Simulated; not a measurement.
# Stack of 1T-SbSeBr under In2Se2, shifted by a third of the diagonal in a perpendicular field

Aim: how the stack of 1T-SbSeBr under In2Se2, shifted by a third of the diagonal screens a field along its normal, and what the field does to its bands. A positive field points along +c.

Main program and level: unnamed code; plane-wave DFT, PBE-D3(BJ), built-in PAW, in the first sound run; inputs show where later runs differ.

## (1) The structure

The cell holds 7 atoms: 1 Br, 1 Sb, 3 Se and 2 In. Cell: a = 4.127 Å, b = 4.127 Å, c = 53.250 Å, α = 90.0°, β = 90.0°, γ = 120.0°. Regions: layer 1: 1T-SbSeBr, 3 atoms (1 Br, 1 Sb and 1 Se); layer 2: In2Se2, 4 atoms (2 Se and 2 In). Vacuum lies along c.

## (2) Relaxing the slab

The starting cell is a guess, so the in-plane lattice and the atoms are relaxed first, with the slab cut off from its images along the normal.

The input, input.yaml:

```yaml
crystal:
  lattice:
    - [4.127, 0.0, 0.0]
    - [-2.0635, 3.5740868414, 0.0]
    - [0.0, 0.0, 53.2498100985]
  atoms:
    - { symbol: Br, position: [0.6666666667, 0.3333333333, 0.3953065741] }
    - { symbol: Sb, position: [0.0, 0.0, 0.4237265695] }
    - { symbol: Se, position: [0.3333333333, 0.6666666667, 0.449896452] }
    - { symbol: Se, position: [0.6666666667, 0.3333333333, 0.5081126221] }
    - { symbol: In, position: [0.3333333333, 0.6666666667, 0.5297362622] }
    - { symbol: In, position: [0.3333333333, 0.6666666667, 0.5830697858] }
    - { symbol: Se, position: [0.6666666667, 0.3333333333, 0.6046934259] }
  periodic: [true, true, false]
kpoints:
  mp_grid: { grid: [12, 12, 1] }
hamiltonian:
  xc: pbe
  dispersion: d3bj
scf:
  occupations: { method: fermi_dirac, width: 0.05 }
  convergence: { dr2_threshold: 1.0e-09 }
relax:
  f_tol: 0.004
  max_steps: 90
  cell: {}
output:
  write_potential: true
  write_density: true
  volumetric_format: npy
```

Command:

```sh
> dft run input.yaml --threads 4 --pin off --max-ram 12288MiB --backend cpu --events-out ev --progress --plain --runs-dir out
```

Planned after this: atoms held, field 0, start network; single point, field 0.1 V/Å; single point, field -0.1 V/Å; single point, field 0.5 V/Å; atoms held, field -0.3 V/Å; response, atoms held; field on, atoms free, field 0.1 V/Å; relaxing in the field, field -0.1 V/Å; response, atoms relaxed; with spin-orbit coupling; with spin-orbit coupling, field 0.1 V/Å; spin splitting near the zone centre; the same run with other settings: kpoints.mp_grid.grid = [15, 15, 1]; varying the input. Settings of the main run: cutoff 420 eV, 12×12×1 k-mesh, smearing width 0.02585 eV, 2 layers, stack of 1T-SbSeBr under In2Se2, shifted by a third of the diagonal, PAW set soft 2.

What does the calculation give for the gap without field and step between the vacuum levels?

The induced dipole equals that of a perfect conductor 12.70 Å thick, while the outer atoms lie 11.70 Å apart; an out-of-plane ε follows only once a thickness t is chosen, by 1 − 1/ε = 12.70 Å / t. The two faces differ: the vacuum level above lies 0.46 eV lower than the one below. The gap goes from 1.03 eV to 0.80 eV at 0.5 V/Å.

```
gap without field                                       : 1.03 eV
ionisation energy, upper face                           : 5.52 eV
electron affinity, upper face                           : 4.49 eV
step between the vacuum levels                          : -0.460 eV
equivalent conductor thickness, atoms held              : 12.7 Å
equivalent conductor thickness, atoms relaxed           : 12.9 Å
largest split over 2k that stays linear in k at 0.1 V/Å : 0.710 eV Å
```

Letting the atoms follow the field adds 0.22 Å to the equivalent conductor thickness: the ionic part of the response. Semilocal functionals give gaps that are too small, and excitons are not included. The field series itself is without spin-orbit coupling.

Measured cost of this study's runs, whether or not they are used above (In2SbSe3Br, 7 atoms, cutoff 420 eV), all on 4 threads of AMD EPYC 7R13 (Zen 3), shared host:

| run | level | k-mesh | runs | wall time |
| --- | --- | --- | --- | --- |
| cell relaxation | PBE-D3(BJ) | 12×12×1 | 1 | 2.6 min |
| SCF, bands and DOS | PBE-D3(BJ) | 12×12×1 | 2 | 35 to 36 s each |
| SCF and bands | PBE-D3(BJ) | 12×12×1 | 3 | 23 to 24 s each |
| relaxation of atoms | PBE-D3(BJ) | 12×12×1 | 2 | 26 to 39 s each |
| SCF and bands | PBE, spin-orbit | 12×12×1 | 2 | 2.6 to 3.5 min each |
| SCF and bands (altered settings) | PBE-D3(BJ) | 15×15×1 | 1 | 28 s |
| SCF and bands (altered settings) | PBE-D3(BJ) | 12×12×1 | 1 | 27 s |

[Logs are printed without paths, hosts, clocks, repeated set-up lines and the standing remarks that a program may print on its own settings, such as how far it seeks lower states.]

[Hosts, paths, dates, database ids (printed as entryN), source tags and the programs' standing remarks are cut or masked in the printed files.]

[Maps of the electrostatic potential energy from the program leave out the sawtooth potential of an applied field or a dipole correction, so their vacuum need not be flat; planar profiles and work functions include it.]
